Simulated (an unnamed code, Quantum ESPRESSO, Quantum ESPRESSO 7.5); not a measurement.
## Charging H-GeGe-H chair, 1 layer

Aim: potential against charge for H-GeGe-H chair, 1 layer facing a metal electrode, and the capacitance that follows.

Main program and level: Quantum ESPRESSO 7.5; plane-wave DFT, PBE, GBRV ultrasoft pseudopotentials (geometry by the unnamed code with PAW datasets; geometry under PBE).

### Step 1. Set-up

The cell holds 4 atoms: 2 H and 2 Ge. Its edges and angles: a = 3.960 Å, b = 3.960 Å, c = 19.820 Å, α = 90.0°, β = 90.0°, γ = 120.0°. Vacuum lies along c.

This sheet is a model structure: its symmetry is held, and its stability is not tested here.

### Step 2. Geometry from the unnamed code

A relaxation in the unnamed code fixes the structure of this slab for the runs on it.

input.yaml reads:

```yaml
crystal:
  lattice:
    - [3.96, 0.0, 0.0]
    - [-1.98, 3.429460599, 0.0]
    - [0.0, 0.0, 19.82]
  atoms:
    - { symbol: H, position: [0.6666666667, 0.3333333333, 0.4036326942] }
    - { symbol: Ge, position: [0.6666666667, 0.3333333333, 0.4798183653] }
    - { symbol: Ge, position: [0.3333333333, 0.6666666667, 0.5201816347] }
    - { symbol: H, position: [0.3333333333, 0.6666666667, 0.5963673058] }
kpoints:
  mp_grid: { grid: [12, 12, 1] }
hamiltonian:
  xc: pbe
scf:
  occupations: { method: fermi_dirac, width: 0.05 }
  convergence: { dr2_threshold: 1.0e-08 }
efield:
  axis: 3
  dipole_correction: true
  ramp_position: 0.97
  ramp_width: 0.04
relax:
  f_tol: 0.01
  cell: { fix: [c, alpha, beta] }
output:
  write_potential: true
  write_density: true
  volumetric_format: npy
```

Started as:

```bash
dft run input.yaml --threads 4 --pin off --max-ram 8192MiB --backend cpu --events-out ev --progress --plain --runs-dir out
```

Numbers of over 12 decimals in the logs are rounded to 6 here.

Log:

```text
Warning: relax.cell: scf.convergence.dr2_threshold = 1e-8 eV is looser than the 4e-10 eV advised for a relaxation that steers and ends on the stress (1e-10 eV for each atom of the cell: 4). What an SCF threshold leaves in a stress goes as its square root, and in the free energy as the threshold itself, and one threshold admits the most on a small cell: [figures from the program's tests cut] Set scf.convergence.dr2_threshold to 4e-10 eV or tighter. The threshold is an SCF's pass mark: one that does not reach it within its budget of iterations ends unconverged, or closes short of it on a stop that the run arms, and scf.convergence.dr2_threshold's page says what that costs each kind of run
Engine: dft, aarch64-unknown-linux-gnu
Pseudopotentials: kind: paw
Pseudopotential: H, paw, valence charge 1, recommended cutoff 420 eV (normal), H.paw
Pseudopotential: Ge, paw, valence charge 14, recommended cutoff 420 eV (normal), Ge.paw
Functional definition: PBE
  parameter kappa = 0.804
  parameter beta = 0.066725
  exchange = pbe_x(kappa = kappa, mu = beta*pi^2/3)
  correlation = pbe_c(beta = beta)
Crystal: 4 atoms, lattice volume = 269.169 Å³
Basis set: ecut = 420 eV, 5299 PW (Γ), exchange–correlation on 54×54×270 points (8 copies of the dense FFT grid, shifted against one another)
Bands: 19, of which v1, the nominal top of the filled ones, is band 15 counted from 1 (14 counted from 0)
Symmetry: 6 space group operations
k-points: 19 of 144 (time reversal used)
Non-local potential: H, projectors of the file, l = 0: 2, l = 1: 1
Non-local potential: Ge, projectors of the file, l = 0: 2, l = 1: 2, l = 2: 3, l = 3: 1
PAW form: soft (Blöchl's): semilocal exchange-correlation on the pseudo side does not see the compensation charge
PAW one-centre angular grid: H, 110 points (default); XC on 64 Gauss nodes
PAW one-centre angular grid: Ge, 590 points (default); XC on 64 Gauss nodes
Initial density: superposition of atomic densities (neutral atoms: chi_scale 0, normalization atom), corrected by the library's trained network
Initial wavefunctions: pseudopotential atomic-orbital guess
Functional: x = pbe(κ = 0.804, μ = 0.219515), c = pbe(β = 0.066725)
SCF iter   1: F=—  HF=-8621.246582 eV  |F-HF|=—  |Δ(HF+E_count)|=         —  Δρ=7.60e-4  dr2=5.16e-3  ethr=1.77e-3  p=-0.000 e·Å  D=-5.63e-5 V/Å  ΔV_dip=0.00 eV  dr2_dipole=6.90e-9  V_vac-E_F(+/−)=4.16/4.15 eV  ⟨swp⟩=6.3  Hψ=1895  notcnv=0
efield: sawtooth ramp at fractional position 0.9700 (set: `efield.ramp_position`, or a place that a band, a saddle search or an elastic batch's reference lends), width 0.0400; the density the first Hamiltonian is built on has a dipole p = -0.000 e·Å; the dipole correction subtracts the counter field D = -5.63e-5 V/Å, which shifts the + side's vacuum level by +0.00 eV against the − side's; the planar-averaged density in the ramp window peaks in size at 1.3e-5 e/Å³
preconditioner: auto → Resta (q_TF=auto, 1.893 Å⁻¹)  ε∞=1.6  [insulator: Δε(μ)=1.456 eV  Ē_g=9.331 eV  σ=0.050 eV  W_gap=1.00  n_scr=28 (ndim 8)  ℏωp=7.2 eV  f_vac=0.734  D(μ)=0.00/eV (n_scr^D=0)  ε∞_Penn≈1.6  vacuum switching on, ρ_ref=6.3e-3 e/Å³]
SCF iter   2: F=—  HF=-8621.245306 eV  |F-HF|=—  |Δ(HF+E_count)|=   1.28e-3  Δρ=4.49e-4  dr2=1.08e-3  ethr=1.72e-5  p=-0.000 e·Å  D=-1.30e-5 V/Å  ΔV_dip=0.00 eV  dr2_dipole=1.61e-11  V_vac-E_F(+/−)=3.97/3.97 eV  ⟨swp⟩=2.0  Hψ=870  notcnv=0
SCF iter   3: F=—  HF=-8621.246008 eV  |F-HF|=—  |Δ(HF+E_count)|=   7.02e-4  Δρ=1.55e-4  dr2=1.79e-4  ethr=3.62e-6  p=-0.000 e·Å  D=-6.70e-6 V/Å  ΔV_dip=0.00 eV  dr2_dipole=2.19e-9  V_vac-E_F(+/−)=3.89/3.89 eV  ⟨swp⟩=2.0  Hψ=691  notcnv=0
SCF iter   4: F=—  HF=-8621.246504 eV  |F-HF|=—  |Δ(HF+E_count)|=   4.96e-4  Δρ=6.87e-5  dr2=1.16e-5  ethr=5.96e-7  p=0.000 e·Å  D=2.09e-5 V/Å  ΔV_dip=-0.00 eV  dr2_dipole=1.35e-9  V_vac-E_F(+/−)=3.83/3.83 eV  ⟨swp⟩=2.2  Hψ=532  notcnv=0
SCF iter   5: F=—  HF=-8621.246513 eV  |F-HF|=—  |Δ(HF+E_count)|=   9.00e-6  Δρ=9.16e-6  dr2=2.86e-7  ethr=3.85e-8  p=-0.000 e·Å  D=-1.48e-5 V/Å  ΔV_dip=0.00 eV  dr2_dipole=1.43e-8  V_vac-E_F(+/−)=3.82/3.82 eV  ⟨swp⟩=2.0  Hψ=656  notcnv=0
SCF iter   6: F=—  HF=-8621.246527 eV  |F-HF|=—  |Δ(HF+E_count)|=   1.45e-5  Δρ=5.22e-6  dr2=4.13e-7  ethr=9.52e-10  p=0.000 e·Å  D=7.75e-5 V/Å  ΔV_dip=-0.00 eV  dr2_dipole=8.67e-8  V_vac-E_F(+/−)=3.82/3.82 eV  ⟨swp⟩=2.0  Hψ=646  notcnv=0
SCF iter   7: F=-8621.246527 eV  HF=-8621.246527 eV  |F-HF|=1.81e-8  |Δ(HF+E_count)|=   8.30e-8  Δρ=1.44e-6  dr2=4.57e-9  ethr=3.33e-11  p=0.000 e·Å  D=8.20e-6 V/Å  ΔV_dip=-0.00 eV  dr2_dipole=3.03e-10  V_vac-E_F(+/−)=3.82/3.82 eV  ⟨swp⟩=7.0  Hψ=2317  notcnv=0
SCF 1 converged in 7 iterations: F = -8621.246527 eV  dr2 = 4.57e-9
  greatest PAW one-centre occupation: 0.998 electrons in one spin orbital (limit 2), on the Ge atom at site 2 (counted from 0), in its partial waves of l = 2
relax step   1: F+E_penalty+E_count = -8621.24652737 eV  Δ(F+E_penalty+E_count) = +0.000e0 eV  max|allowed force component| = 7.200e-1 eV/Å  Δτ_max = 0.0000 Å  P = +0.878 GPa  Ω = 269.169 Å³  fix = [c, alpha, beta]  reactions: c +1.057 GPa  (7 SCF iters, accepted)
Crystal: 4 atoms, lattice volume = 280.026 Å³
Basis set: ecut = 420 eV, 5539 PW (Γ), exchange–correlation on 54×54×270 points (8 copies of the dense FFT grid, shifted against one another)
Initial density: handed on by an earlier stage of this run
Initial wavefunctions: those handed on with the density
iter 1 solved again at ethr=4.39e-5 eV; its pass at ethr=3.10e-3 eV (dr2=1.32e-2 eV) is discarded
SCF iter   1: F=—  HF=-8621.303825 eV  |F-HF|=—  |Δ(HF+E_count)|=         —  Δρ=2.21e-3  dr2=1.33e-2  ethr=4.39e-5  p=-0.000 e·Å  D=-1.03e-5 V/Å  ΔV_dip=0.00 eV  dr2_dipole=1.33e-9  V_vac-E_F(+/−)=4.11/4.11 eV  ⟨swp⟩=1.3  Hψ=2251  notcnv=0
efield: sawtooth ramp at fractional position 0.9700 (set: `efield.ramp_position`, or a place that a band, a saddle search or an elastic batch's reference lends), width 0.0400; the density the first Hamiltonian is built on has a dipole p = -0.000 e·Å; the dipole correction subtracts the counter field D = -1.03e-5 V/Å, which shifts the + side's vacuum level by +0.00 eV against the − side's; the planar-averaged density in the ramp window peaks in size at 2.6e-6 e/Å³
preconditioner: auto → Resta (q_TF=auto, 1.880 Å⁻¹)  ε∞=1.6  [insulator: Δε(μ)=1.100 eV  Ē_g=9.164 eV  σ=0.050 eV  W_gap=1.00  n_scr=28 (ndim 8)  ℏωp=7.0 eV  f_vac=0.741  D(μ)=0.00/eV (n_scr^D=0)  ε∞_Penn≈1.6  vacuum switching on, ρ_ref=6.1e-3 e/Å³]
[...]
relax step   3: F+E_penalty+E_count = -8621.30133152 eV  Δ(F+E_penalty+E_count) = -1.502e-3 eV  max|allowed force component| = 2.123e-1 eV/Å  Δτ_max = 0.0452 Å  P = -0.236 GPa  Ω = 286.691 Å³  energy of the carried Pulay correction = -2.096e-3 eV  fix = [c, alpha, beta]  reactions: c -0.241 GPa  (8 SCF iters, accepted)
[...]
relax step   4: F+E_penalty+E_count = -8621.30860789 eV  Δ(F+E_penalty+E_count) = -7.276e-3 eV  max|allowed force component| = 8.754e-3 eV/Å  Δτ_max = 0.0214 Å  P = -0.009 GPa  Ω = 284.459 Å³  energy of the carried Pulay correction = -1.837e-3 eV  fix = [c, alpha, beta]  reactions: c +0.000 GPa  (7 SCF iters, accepted)
Basis set: ecut = 420 eV, 5539 PW (Γ), exchange–correlation on 60×60×270 points (8 copies of the dense FFT grid, shifted against one another)
Initial wavefunctions: pseudopotential atomic-orbital guess (no wavefunctions were taken with the density)
iter 1 solved again at ethr=6.08e-7 eV; its pass at ethr=3.10e-3 eV (dr2=1.82e-4 eV) is discarded
SCF iter   1: F=—  HF=-8621.274369 eV  |F-HF|=—  |Δ(HF+E_count)|=         —  Δρ=6.58e-4  dr2=5.54e-5  ethr=6.08e-7  p=-0.000 e·Å  D=-3.29e-6 V/Å  ΔV_dip=0.00 eV  dr2_dipole=3.58e-10  V_vac-E_F(+/−)=4.42/4.42 eV  ⟨swp⟩=2.5  Hψ=2714  notcnv=0
efield: sawtooth ramp at fractional position 0.9700 (set: `efield.ramp_position`, or a place that a band, a saddle search or an elastic batch's reference lends), width 0.0400; the density the first Hamiltonian is built on has a dipole p = -0.000 e·Å; the dipole correction subtracts the counter field D = -3.29e-6 V/Å, which shifts the + side's vacuum level by +0.00 eV against the − side's; the planar-averaged density in the ramp window peaks in size at 6.3e-7 e/Å³
preconditioner: auto → Resta (q_TF=auto, 1.875 Å⁻¹)  ε∞=1.6  [insulator: Δε(μ)=0.998 eV  Ē_g=9.049 eV  σ=0.050 eV  W_gap=1.00  n_scr=28 (ndim 8)  ℏωp=7.0 eV  f_vac=0.735  D(μ)=0.00/eV (n_scr^D=0)  ε∞_Penn≈1.6  vacuum switching on, ρ_ref=5.9e-3 e/Å³]
SCF iter   2: F=—  HF=-8621.296967 eV  |F-HF|=—  |Δ(HF+E_count)|=   2.26e-2  Δρ=3.30e-4  dr2=9.23e-6  ethr=1.85e-7  p=0.000 e·Å  D=3.67e-6 V/Å  ΔV_dip=-0.00 eV  dr2_dipole=1.72e-10  V_vac-E_F(+/−)=4.43/4.43 eV  ⟨swp⟩=2.8  Hψ=551  notcnv=0
SCF iter   3: F=—  HF=-8621.306621 eV  |F-HF|=—  |Δ(HF+E_count)|=   9.65e-3  Δρ=1.52e-4  dr2=4.52e-6  ethr=3.08e-8  p=-0.000 e·Å  D=-1.56e-6 V/Å  ΔV_dip=0.00 eV  dr2_dipole=1.09e-10  V_vac-E_F(+/−)=4.43/4.43 eV  ⟨swp⟩=3.0  Hψ=572  notcnv=0
SCF iter   4: F=—  HF=-8621.310694 eV  |F-HF|=—  |Δ(HF+E_count)|=   4.07e-3  Δρ=1.73e-5  dr2=3.26e-7  ethr=1.51e-8  p=0.000 e·Å  D=1.54e-5 V/Å  ΔV_dip=-0.00 eV  dr2_dipole=4.32e-9  V_vac-E_F(+/−)=4.42/4.42 eV  ⟨swp⟩=3.8  Hψ=811  notcnv=0
SCF iter   5: F=—  HF=-8621.310774 eV  |F-HF|=—  |Δ(HF+E_count)|=   8.04e-5  Δρ=4.48e-6  dr2=4.07e-8  ethr=1.09e-9  p=-0.000 e·Å  D=-1.40e-5 V/Å  ΔV_dip=0.00 eV  dr2_dipole=4.49e-9  V_vac-E_F(+/−)=4.42/4.42 eV  ⟨swp⟩=2.0  Hψ=691  notcnv=0
SCF iter   6: F=—  HF=-8621.310783 eV  |F-HF|=—  |Δ(HF+E_count)|=   8.53e-6  Δρ=1.29e-6  dr2=1.35e-8  ethr=3.33e-11  p=0.000 e·Å  D=1.18e-5 V/Å  ΔV_dip=-0.00 eV  dr2_dipole=2.47e-9  V_vac-E_F(+/−)=4.42/4.42 eV  ⟨swp⟩=12.6  Hψ=2593  notcnv=0
SCF iter   7: F=-8621.310784 eV  HF=-8621.310784 eV  |F-HF|=1.10e-7  |Δ(HF+E_count)|=   6.95e-7  Δρ=4.93e-7  dr2=8.83e-10  ethr=3.33e-11  p=-0.000 e·Å  D=-1.04e-6 V/Å  ΔV_dip=0.00 eV  dr2_dipole=7.13e-11  V_vac-E_F(+/−)=4.42/4.42 eV  ⟨swp⟩=9.6  Hψ=2224  notcnv=0
SCF 5 converged in 7 iterations: F = -8621.310784 eV  dr2 = 8.83e-10
relax step   5: F+E_penalty+E_count = -8621.31078367 eV  Δ(F+E_penalty+E_count) = -2.176e-3 eV  max|allowed force component| = 8.105e-3 eV/Å  Δτ_max = 0.0000 Å  P = -0.004 GPa  Ω = 284.459 Å³  fix = [c, alpha, beta]  reactions: c -0.001 GPa  stress off target by 5.82e-3 GPa on what of the cell is left free  SCF on the basis re-selected at this cell (its energy is not comparable with the rows above)  (7 SCF iters)
basis re-selected at this cell: Δ(F+E_penalty+E_count) = -2.176e-3 eV, ΔP = +0.005 GPa vs the last step (what re-selecting the basis moved, of the pressure what is left beyond the Pulay correction that the steps carried, after the strain that the cell walked since its last selection, with what the two solves' SCF thresholds leave and, on support functions, any second-order correction that the steps lacked; it is no measure of the basis error at this ecutwfc). The dense FFT grid was sized anew with the basis: this SCF ran on 30×30×135 points, the steps before it on 27×27×135, so part of this shift can come from that change (see relax.cell in the input reference). [rest of the remark cut]
WARN: The output density's exchange-correlation potential varies sharply where the density is thin. Do not read a vacuum level from v_tot or v_xc, or from such a field of the output density. On a cell that repeats whose density bears no net charge and no dipole along the vacuum's axis use v_es (v_loc + v_h of the components); under efield.dipole_correction with no amplitude use v_es + v_field, which holds any externa [...]
SCF converged after 7 iterations
Free energy (F): -8621.310784 eV
Harris-Foulkes:  -8621.310784 eV  (|F-HF|=1.10e-7)
Internal energy: -8621.310783 eV  (E = F + TS)
E sigma→0 (E₀):  -8621.310783 eV
Entropy (-TS):   -0.000001 eV (-0.000 meV/atom)
Fermi energy:    -2.251731 eV
Dipole field:    D = 0.000008 V/Å  (p = 0.000013 e·Å, saw-weighted, corrected)
Work function:   Φ+ = 4.4188 eV   Φ− = 4.4189 eV
Levels:          The Fermi level and band energies are counted from a zero that moves with the ramp; work functions are not
--- Per-component energies (eV) ---
  E_band       = -608.420130
  E_kinetic    = 248.008895
  E_local      = -19200.154106  (includes V_loc(G=0)·N_el)
  E_nonlocal   = 841.537291
  E_hartree    = 9141.390862
  E_xc         = -167.725225
  E_vxc        = -150.532678  (∫ρ·V_xc dr)
  E_paw        = -4042.362683  (= ΣΔE_a)
  E_vpaw       = -630.059839  (= ΣTr[D̂ρ^β])
  E_aug_tail   = -0.001835  (compensation charges beyond the density's cutoff)
  E_efield     = 0.000000  (sawtooth field / dipole correction)
  E_vefield    = -0.000050  (∫n·V_field dr)
  E_ewald      = 4557.996020
  E_smearing   = -0.000001  (= −TS)
  E_closure    = -0.000000  (closes the sum)
  Σ components = -8621.310784   (vs F -8621.310784, Δ=0.00e0)
--- Forces (eV/Å), atoms counted from 1 ---
  atom   1  H     -0.00000000    -0.00000000    -0.00126128
  atom   2  Ge    -0.00000000     0.00000000     0.00810219
  atom   3  Ge     0.00000000    -0.00000000    -0.00810704
  atom   4  H      0.00000000     0.00000000     0.00125679
  max |Σ_I F_I| component: 9.35e-6 eV/Å
--- Stress (GPa, compression-positive) ---
       -0.005821       0.000000       0.000000
        0.000000      -0.005821      -0.000000
        0.000000      -0.000000      -0.000517
  P = ⅓ Tr σ = -0.0041 GPa (-0.041 kbar)
--- Band table (eV; the first three rows and the last of 19) ---
  k-point 0: bands = [... 11 lower, -8.9538, -5.2094, -2.7760, -2.7760, -1.7687, 1.0784, 1.3565, 1.3565]
  k-point 1: bands = [... 11 lower, -8.9608, -5.2146, -3.6567, -2.9293, -0.9544, 1.1383, 1.1716, 1.6223]
  k-point 2: bands = [... 11 lower, -9.0110, -5.2432, -4.7643, -3.2819, -0.3872, 1.2746, 1.3934, 2.1882]
  k-point 18: bands = [... 11 lower, -11.1465, -5.9464, -5.7776, -5.7776, 1.6048, 1.8083, 1.8083, 3.9663]
--- Relaxed structure (4 steps of the walk, 4 accepted, 1 SCFs on fresh bases) ---
  F+E_penalty+E_count = -8621.31078367 eV   max|allowed force component| = 8.105e-3 eV/Å   (the final SCF, on the basis selected at the relaxed cell)
  cell:  # Å, volume = 284.4591 Å³
    - [4.070922, 0, 0]
    - [-2.035461, 3.525522, 0]
    - [0, 0, 19.82]
  atoms:
    - { symbol: H, position: [0.666667, 0.333333, 0.403158] }
    - { symbol: Ge, position: [0.666667, 0.333333, 0.481444] }
    - { symbol: Ge, position: [0.333333, 0.666667, 0.518556] }
    - { symbol: H, position: [0.333333, 0.666667, 0.596842] }
```

The job ended after 9.1 s (4 threads of Arm Neoverse V2, shared host; peak memory 0.55 GiB).

The steps of the relaxation:

```tsv
step	energy less that of the first step (eV)	largest force component (eV/Å)	pressure (GPa)	volume (Å³)
1	0.0000	0.7200	0.88	269.17
2	-0.0533	0.2123	0.37	280.03
3	-0.0548	0.2123	-0.24	286.69
4	-0.0621	0.0088	-0.01	284.46
5*	-0.0643	0.0081	0.00	284.46
```

Relaxation steps marked * repeat the geometry before them on a plane-wave basis chosen anew for their cell, so energy and pressure can jump there.

```tsv
cell as run	before	after	change
a (Å)	3.960	4.071	+2.8 %
b (Å)	3.960	4.071	+2.8 %
```

The atoms that moved most (Å, along periodic axes as changes of fractional coordinates times the final cell, across vacuum about the mean position):

```tsv
atom	dx	dy	dz	length
Ge3	0.000	0.000	-0.032	0.032
Ge2	0.000	0.000	0.032	0.032
H4	0.000	0.000	0.009	0.009
H1	0.000	0.000	-0.009	0.009
```

Final coordinates:

```cif
data_structure
_symmetry_space_group_name_H-M 'P 1'
_symmetry_Int_Tables_number 1
_cell_length_a 4.0709
_cell_length_b 4.0709
_cell_length_c 19.8200
_cell_angle_alpha 90.000
_cell_angle_beta 90.000
_cell_angle_gamma 120.000
_cell_volume 284.46
loop_
_atom_site_label
_atom_site_type_symbol
_atom_site_fract_x
_atom_site_fract_y
_atom_site_fract_z
_atom_site_occupancy
H1 H 0.66667 0.33333 0.40316 1
Ge2 Ge 0.66667 0.33333 0.48144 1
Ge3 Ge 0.33333 0.66667 0.51856 1
H4 H 0.33333 0.66667 0.59684 1
```

Numbers from this step:

```
free energy                                                      : -8621.3108 eV
Fermi energy                                                     : -2.252 eV
gap by band count                                                : 1.007 eV
symmetry operations                                              : 6
dipole along the normal                                          : 1.33e-5 e·Å
vacuum level at the upper face over a Fermi level inside the gap : 4.419 eV
vacuum level at the lower face over a Fermi level inside the gap : 4.419 eV
```

[end of part 1 of 5]

[Logs are printed without paths, hosts, clocks, repeated set-up lines and the standing remarks that a program may print on its own settings, such as how far it seeks lower states.]

[Hosts, paths, dates, database ids (printed as entryN), source tags and the programs' standing remarks are cut or masked in the printed files.]

[Maps of the electrostatic potential energy from the unnamed code leave out the sawtooth potential of an applied field or a dipole correction, so their vacuum need not be flat; planar profiles and work functions include it.]
